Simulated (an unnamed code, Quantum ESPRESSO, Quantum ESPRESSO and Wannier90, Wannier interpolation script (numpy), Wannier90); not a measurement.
# 2H TaSSe monolayer: spin Hall conductivity from Wannier functions

Aim: the intrinsic spin Hall conductivity of 2H TaSSe monolayer and its change with filling.

Program: Quantum ESPRESSO and Wannier90. Level of theory: PBE, plane waves, spinors with spin–orbit coupling; Wannier interpolation. Results are calculated unless marked as measured.

Most raw output is cut from this account.

### 1. The structure

The cell holds 3 atoms: 1 Ta, 1 S and 1 Se. Its edges and angles: a = 3.599 Å, b = 3.599 Å, c = 16.660 Å, α = 90.0°, β = 90.0°, γ = 120.0°. own sheet built from covalent radii, 13 A of vacuum; start for a relaxation. Vacuum lies along c.

 

### 2. Coarse relaxation

The built sheet is only a guess, so atoms and in-plane cell are relaxed first, cheaply: no spin–orbit coupling and a coarse mesh. The height of the cell is held.

The input, input.yaml:

```yaml
crystal:
  lattice:
    - [3.59905, 0.0, 0.0]
    - [-1.799525, 3.116869, 0.0]
    - [0.0, 0.0, 16.66]
  atoms:
    - { symbol: Ta, position: [0.0, 0.0, 0.50445554] }
    - { symbol: S, position: [0.33333333, 0.66666667, 0.60746809] }
    - { symbol: Se, position: [0.33333333, 0.66666667, 0.38807637] }
kpoints:
  mp_grid: { grid: [6, 6, 1] }
scf:
  occupations: { method: fermi_dirac, width: 0.05 }
  max_iter: 100
  lower_state_search: "off"
hamiltonian:
  xc: pbe
  pseudopotentials: { kind: paw, paw: { folder: soft_1 } }
relax:
  adjacent_minimum: "off"
  f_tol: 0.05
  max_steps: 40
  cell: { fix: [c, alpha, beta] }
```

The run is started by

```
> dft run input.yaml --threads 4 --pin off --max-ram 10240MiB --backend cpu --events-out ev --progress --plain --runs-dir out
```

Run time: 4.4 s. Hardware: 4 threads of Arm Neoverse V2, shared host; peak memory 0.45 GiB; 15 s of CPU time.

The steps of the relaxation:

```csv
step,energy less that of the first step (eV),largest force component (eV/Å),pressure (GPa),volume (Å³)
1,0.0000,3.0216,-7.03,186.89
2,-0.9380,0.8360,-3.33,181.95
3,-1.1114,0.7238,1.53,164.44
4,-1.1386,0.1399,-0.26,167.56
5,-1.1396,0.0033,-0.02,167.39
6*,-1.1388,0.0039,-0.02,167.39
```

Relaxation steps marked * repeat the geometry before them on a plane-wave basis chosen anew for their cell, so energy and pressure can jump there.

The run keeps the 6 symmetry operations that it works with, so distortions that break them were not tested.

```csv
cell as run,before,after,change
a (Å),3.599,3.406,-5.4 %
b (Å),3.599,3.406,-5.4 %
```

The atoms that moved most (Å, along periodic axes as changes of fractional coordinates times the final cell, across vacuum about the mean position):

```csv
atom,dx,dy,dz,length
Se3,0.000,0.000,0.210,0.210
S2,0.000,0.000,-0.209,0.209
```

The relaxed structure:

```cif
data_structure
_symmetry_space_group_name_H-M 'P 1'
_symmetry_Int_Tables_number 1
_cell_length_a 3.4062
_cell_length_b 3.4062
_cell_length_c 16.6600
_cell_angle_alpha 90.000
_cell_angle_beta 90.000
_cell_angle_gamma 120.000
_cell_volume 167.39
loop_
_atom_site_label
_atom_site_type_symbol
_atom_site_fract_x
_atom_site_fract_y
_atom_site_fract_z
_atom_site_occupancy
Ta1 Ta 0.00000 0.00000 0.50438 1
S2 S 0.33333 0.66667 0.59492 1
Se3 Se 0.33333 0.66667 0.40070 1
```

### 3. Relaxation

A finer mesh and a tighter force limit finish the relaxation; a new start also renews the basis for the changed cell.

input.yaml, the sections that differ from step 2:

```yaml
crystal:
  lattice:
    - [3.4061659196, 0.0, 0.0]
    - [-1.7030829598, 2.9498262159, 0.0]
    - [0.0, 0.0, 16.66]
  atoms:
    - { symbol: Ta, position: [0.0, 0.0, 0.5043773472] }
    - { symbol: S, position: [0.3333333333, 0.6666666667, 0.5949205087] }
    - { symbol: Se, position: [0.3333333333, 0.6666666667, 0.4007021441] }
kpoints:
  mp_grid: { grid: [8, 8, 1] }
relax:
  adjacent_minimum: "off"
  f_tol: 0.01
  max_steps: 60
  cell: { fix: [c, alpha, beta] }
# scf, hamiltonian: as in step 2
```

Run time: 3.1 s. Hardware: 4 threads; peak memory 0.43 GiB; 11 s of CPU time.

Little changed from the start: no atom moved by 0.005 Å and no cell edge by 0.1 %.

The relaxations use PAW potentials, the runs below norm-conserving ones.

### 4. Self-consistent run

A spin Hall current needs spin–orbit coupling here, so the states are spinors from the start. The run fixes the density and the energy scale for the windows of the Wannier step.

The input, scf.in:

```
&control
  calculation = 'scf', prefix = 'w', outdir = './tmp', pseudo_dir = './pseudo'
/
&system
  ibrav = 0, nat = 3, ntyp = 3
  ecutwfc = 73
  occupations = 'smearing', smearing = 'fd', degauss = 0.003675
  nbnd = 49
  noncolin = .true., lspinorb = .true.
/
&electrons
  conv_thr = 1e-09, mixing_beta = 0.4, mixing_mode = 'plain', electron_maxstep = 100
/
CELL_PARAMETERS angstrom
 3.40714844 0.00000000 0.00000000
 -1.70357422 2.95067710 0.00000000
 0.00000000 0.00000000 16.66000000
ATOMIC_SPECIES
 Ta 1.0 Ta.upf
 S 1.0 S.upf
 Se 1.0 Se.upf
ATOMIC_POSITIONS crystal
 Ta 0.00000000 -0.00000000 0.50436371
 S 0.33333333 0.66666667 0.59485867
 Se 0.33333333 0.66666667 0.40077762
K_POINTS automatic
 7 7 1 0 0 0
```

The run is started by

```
> OMP_NUM_THREADS=1 mpirun -n 4 pw.x -nk 4 -in scf.in > scf.out
```

Numbers from this step:

```
Fermi energy : 0.4384 eV
```

The run, held to time reversal, converged; its Fermi energy lies at 0.44 eV on this program's zero.

### 5. Reference path

A path that lies mostly off the mesh serves as the test of the interpolation.

The input, bands.in:

```
&control
  calculation = 'bands', prefix = 'w', outdir = './tmp', pseudo_dir = './pseudo', verbosity = 'low'
/
&system
  ibrav = 0, nat = 3, ntyp = 3
  ecutwfc = 73
  occupations = 'smearing', smearing = 'fd', degauss = 0.003675
  nbnd = 49
  noncolin = .true., lspinorb = .true.
/
&electrons
  conv_thr = 1e-09, mixing_beta = 0.4, mixing_mode = 'plain', electron_maxstep = 100, diago_full_acc = .true.
/
CELL_PARAMETERS angstrom
 3.40714844 0.00000000 0.00000000
 -1.70357422 2.95067710 0.00000000
 0.00000000 0.00000000 16.66000000
ATOMIC_SPECIES
 Ta 1.0 Ta.upf
 S 1.0 S.upf
 Se 1.0 Se.upf
ATOMIC_POSITIONS crystal
 Ta 0.00000000 -0.00000000 0.50436371
 S 0.33333333 0.66666667 0.59485867
 Se 0.33333333 0.66666667 0.40077762
K_POINTS crystal_b
4
 0.00000000 0.00000000 0.00000000 10
 0.50000000 -0.00000000 0.00000000 10
 0.33333333 0.33333333 0.00000000 10
 0.00000000 0.00000000 0.00000000 10
```

The run is started by

```
> OMP_NUM_THREADS=1 mpirun -n 4 pw.x -nk 4 -in bands.in > bands.out
```

### 6. Non-self-consistent run

This interface needs every point of a uniform mesh, without symmetry, and many empty states for the outer window.

The input, nscf.in:

```
&control
  calculation = 'nscf', prefix = 'w', outdir = './tmp', pseudo_dir = './pseudo', verbosity = 'low'
/
&system
  ibrav = 0, nat = 3, ntyp = 3
  ecutwfc = 73
  occupations = 'smearing', smearing = 'fd', degauss = 0.003675
  nbnd = 112
  noncolin = .true., lspinorb = .true.
  nosym = .true., noinv = .true.
/
&electrons
  conv_thr = 1e-09, mixing_beta = 0.4, mixing_mode = 'plain', electron_maxstep = 100, diago_full_acc = .true.
/
CELL_PARAMETERS angstrom
 3.40714844 0.00000000 0.00000000
 -1.70357422 2.95067710 0.00000000
 0.00000000 0.00000000 16.66000000
ATOMIC_SPECIES
 Ta 1.0 Ta.upf
 S 1.0 S.upf
 Se 1.0 Se.upf
ATOMIC_POSITIONS crystal
 Ta 0.00000000 -0.00000000 0.50436371
 S 0.33333333 0.66666667 0.59485867
 Se 0.33333333 0.66666667 0.40077762
K_POINTS crystal
25
 0.0000000000 0.0000000000 0.0000000000 0.04000000
 0.0000000000 0.2000000000 0.0000000000 0.04000000
 0.0000000000 0.4000000000 0.0000000000 0.04000000
 ... (the rest of the uniform mesh)
```

The run is started by

```
> OMP_NUM_THREADS=1 mpirun -n 4 pw.x -nk 4 -in nscf.in > nscf.out
```

### 7. The interface to Wannier90

Overlaps between neighbouring points give spreads and the position operator; the spin matrices serve the spin current.

The input, pw2wan.in:

```
&inputpp
  outdir = './tmp', prefix = 'w', seedname = 'w'
  write_mmn = .true., write_amn = .true., write_spn = .true., spn_formatted = .true.
/
```

The run is started by

```
> OMP_NUM_THREADS=1 mpirun -n 4 pw2wannier90.x -in pw2wan.in > pw2wannier90.out
```

### 8. Wannier90

The subspace is chosen for smoothness across the zone with the frozen states kept; with no localisation steps the functions are the projections of the trial orbitals on that subspace.

The input, w.win:

```
num_wann = 28
num_bands = 94
exclude_bands = 1-18
dis_win_max = 21.7
dis_froz_max = 3.44
dis_num_iter = 100
dis_conv_tol = 1e-7
dis_mix_ratio = 0.8
num_iter = 0
conv_tol = 1e-6
conv_window = 4
num_print_cycles = 50
guiding_centres = true
spinors = true
spn_formatted = true
write_u_matrices = true
begin projections
f=0.000000,-0.000000,0.504364:s;d
f=0.333333,0.666667,0.594859:s;p
f=0.333333,0.666667,0.400778:s;p
end projections
begin unit_cell_cart
ang
 3.40714844 0.00000000 0.00000000
 -1.70357422 2.95067710 0.00000000
 0.00000000 0.00000000 16.66000000
end unit_cell_cart
begin atoms_frac
Ta 0.00000000 -0.00000000 0.50436371
S 0.33333333 0.66666667 0.59485867
Se 0.33333333 0.66666667 0.40077762
end atoms_frac
mp_grid = 5 5 1
begin kpoints
 0.0000000000 0.0000000000 0.0000000000
 0.0000000000 0.2000000000 0.0000000000
 0.0000000000 0.4000000000 0.0000000000
 ... (the rest of the uniform mesh)
end kpoints
```

The run is started by

```
> OMP_NUM_THREADS=1 mpirun -n 4 wannier90.x w > wannier90.out
```

Wannier90's subspace iteration was stopped at its cap, which is common practice; the check of the interpolation is the first test of the model.

Numbers from this step:

| Property | Result |
| --- | --- |
| gauge-invariant spread | 32.48 Å² |
| diagonal spread | 0.1050 Å² |
| off-diagonal spread | 14.56 Å² |
| total spread | 47.15 Å² |

### 9. Check of the interpolation

Before any sum the model is held against the path.

The input, w.win:

```
(the same file with)
geninterp = true
```

The run is started by

```
> OMP_NUM_THREADS=1 postw90.x w > geninterp.out
```

Wannier model against the run's bands. Electronic bands along the path, in eV, zero at the Fermi level; # counts the bands kept:

```csv
point,#9,#10,#11,#12,#13,#14,#15,#16
Γ,-1.03,-1.03,-0.84,-0.84,0.92,0.92,3.25,3.25
halfway,-1.52,-1.48,-1.25,-1.22,-0.03,-0.01,2.56,2.83
M,-1.64,-1.64,-0.99,-0.99,-0.24,-0.24,3.25,3.25
halfway,-2.49,-2.26,-1.62,-1.61,0.04,0.31,2.75,2.93
K,-2.88,-2.69,-1.77,-1.71,0.43,0.81,2.12,2.14
halfway,-1.93,-1.77,-1.16,-0.99,-0.12,0.03,2.39,2.54
Γ,-1.03,-1.03,-0.84,-0.84,0.92,0.92,3.25,3.25
```

The same for DFT:

```csv
point,#9,#10,#11,#12,#13,#14,#15,#16
Γ,-1.03,-1.03,-0.84,-0.84,0.92,0.92,3.04,3.04
M,-1.63,-1.63,-1.04,-1.04,-0.31,-0.31,3.19,3.19
K,-2.87,-2.71,-1.79,-1.74,0.42,0.79,2.14,2.15
Γ,-1.03,-1.03,-0.84,-0.84,0.92,0.92,3.04,3.04
```

Numbers from this step:

| Quantity | Value |
| --- | --- |
| miss along the path near the Fermi energy, r.m.s. | 0.0246 eV |
| miss along the path near the Fermi energy, largest | 0.0709 eV |

### 10. Sums over the zone

The spin Berry curvature peaks sharply where spin–orbit coupling splits states near the Fermi energy, so the sum is repeated on finer meshes, and a temperature smooths the occupation step.

A script takes Wannier90's subspace and gauge as they are, with no iterations of its own, and reads the exact spin matrices. Pairs of states closer than 0.02 eV are damped in the spin and orbital sums (the key broadening serves the optics alone). Meshes are rounded to multiples of the Wannier mesh, and the results are averaged over the point group, which imposes its zeros and equalities. The cell holds 16.7 Å along the normal, vacuum included. Logs give S/cm of that cell; tables and results give the sheet's conductance, and components with a current or field along the normal have no meaning.

The input, berry.in:

```
seed = w
model = wannier90
reduce_mesh = true
fermi_energy = 0.43838
temperature = 100
threads = 4
electrons = 17
meshes = 55 55 1  120 120 1  175 175 1
outer_window = -13.83 21.7
frozen_window = -13.83 3.44
broadening = 0.2
plane = -0.5 -0.5 -0.0  1 0 0  0 1 0
plane_points = 61
node_window = 0.2
node_mesh = 14
```

The run is started by

```
> python berry.py berry.in
```

Run time: 6 s. Hardware: 4 threads; peak memory 0.19 GiB.

The model follows the run's bands within 1.5 eV of the Fermi energy to 25 meV r.m.s. and 71 meV at worst, inside the 50 and 400 meV that were set as limits.

On the meshes from coarse to fine the spin Hall component z:xy at 100 K reads -0.106, -0.108 and -0.099 (hbar/e) e²/h. The value is small, and the last step changes it by about 0.009.

T = 100 K, mesh [175, 175, 1]. The spin Hall conductivity, z:xy by shift of the Fermi energy, zero at the neutral filling:

```csv
shift of the Fermi energy (eV),"spin Hall conductivity, z:xy ((hbar/e) e²/h)"
-1.50,-0.713
-1.35,-0.037
-1.20,-0.389
-1.05,0.707
-0.95,0.434
-0.80,0.027
-0.65,0.027
-0.50,0.027
-0.35,0.065
-0.20,-0.053
-0.05,-0.12
0.00,-0.099
0.05,-0.078
0.20,-0.056
0.35,-0.072
0.50,0.008
0.65,0.102
0.80,0.206
0.95,0.035
1.05,0.028
1.20,0.028
1.35,0.028
1.50,0.028
```

The orbital current is built from atom-centred L of all projected shells; its size, and at times its sign, hang on that choice and on the model.

T = 100 K, mesh [175, 175, 1]. Table of orbital Hall conductivity, z:xy by shift of the Fermi energy, zero at the neutral filling:

shift of the Fermi energy (eV), orbital Hall conductivity, z:xy ((hbar/e) e²/h) and a bar from the least value:
```
    -1.50       1.07 #######################
    -1.40       1.70 #############################
    -1.30       0.95 ######################
    -1.20       0.24 ###############
    -1.10      -1.25 
    -1.00      -0.84 ####
    -0.90      -0.30 #########
    -0.80      -0.14 ###########
    -0.65      -0.14 ###########
    -0.55      -0.14 ###########
    -0.45      -0.17 ###########
    -0.35       0.13 ##############
    -0.25       0.46 #################
    -0.15       0.68 ###################
    -0.05       0.79 ####################
     0.00       0.83 ####################
     0.05       0.88 #####################
     0.15       0.97 ######################
     0.25       1.07 #######################
     0.35       1.20 ########################
     0.45       1.37 ##########################
     0.55       1.47 ###########################
     0.65       1.57 ############################
     0.80       1.76 #############################
     0.90       1.81 ##############################
     1.00       1.76 ##############################
     1.10       1.76 ##############################
     1.20       1.76 ##############################
     1.30       1.76 ##############################
     1.40       1.76 ##############################
     1.50       1.76 ##############################
```

Sign(Ω) log10(1 + |Ω|/Å²), Ω along z of the filled states over k along [1.0, 0.0, 0.0] and k along [0.0, 1.0, 0.0].

Ten even steps from '0' (-0.590) to '9' (0.590), each cell a mean:
```
532344333344323685566555465576
764221333331124675661000013656
576432001200124576551011110165
577753200100023578664011111026
569876421101123678866411111006
657998745222244579996651011006
556899755432234557997666310016
557989876544334567898876564366
578999877655444567788999865665
777788767665555556677688777666
666666656555555445555466666666
333333335444455444444343333333
333222113223344444433232112222
433431000112234555443221000124
336534321101234566554321010244
389986333200244567765442001344
399889843300024557777452100243
399888885331123678898875321034
379888889533124679998997642224
438988889844324578997899765324
343689999833423578866666877532
324435444334413676556666556764
```
Columns: k along [1.0, 0.0, 0.0] from -0.5 to 0.5; rows upwards: k along [0.0, 1.0, 0.0] from -0.5 to 0.5.

### 11. Summary of results

| Item | Value |
| --- | --- |
| spin Hall conductivity z:xy (spin:current,field) at 100 K | -0.099 (hbar/e) e²/h |
| orbital Hall conductivity z:xy at 100 K, atom-centred L of all projected shells | 0.832 (hbar/e) e²/h |
| Wannier functions | 28, miss along the path 25 meV r.m.s. near the Fermi energy |

In words: The spin Hall conductivity z:xy is -0.099 (hbar/e) e²/h. The largest component of the tensor is another one, x:xx with 0.265 on the last mesh and 0.255 on the one before. In doubt: the spin Hall value (on the coarsest mesh the averaging over the point group removed a part that isn't small against it). The curvature on the map reaches about 5.1 Å². Only the intrinsic part is computed; wherever there are carriers, scattering adds side-jump and skew parts of either sign.

[Logs and program files are shortened in this print: banners, set-up blocks, solver, clock and traceback lines can be left out without a mark of their own.]

[Logs are printed without paths, hosts, clocks, repeated set-up lines and the standing remarks that a program may print on its own settings, such as how far it seeks lower states.]

[Hosts, paths, dates, database ids (printed as entryN), source tags and the programs' standing remarks are cut or masked in the printed files.]

[Where a cell is said to come from a database of computed structures, the database is the Materials Project.]

[Lattice constants of own cells that a recipe calls measured were typed without a cited source.]

[This study's Quantum ESPRESSO runs used version 7.5.]
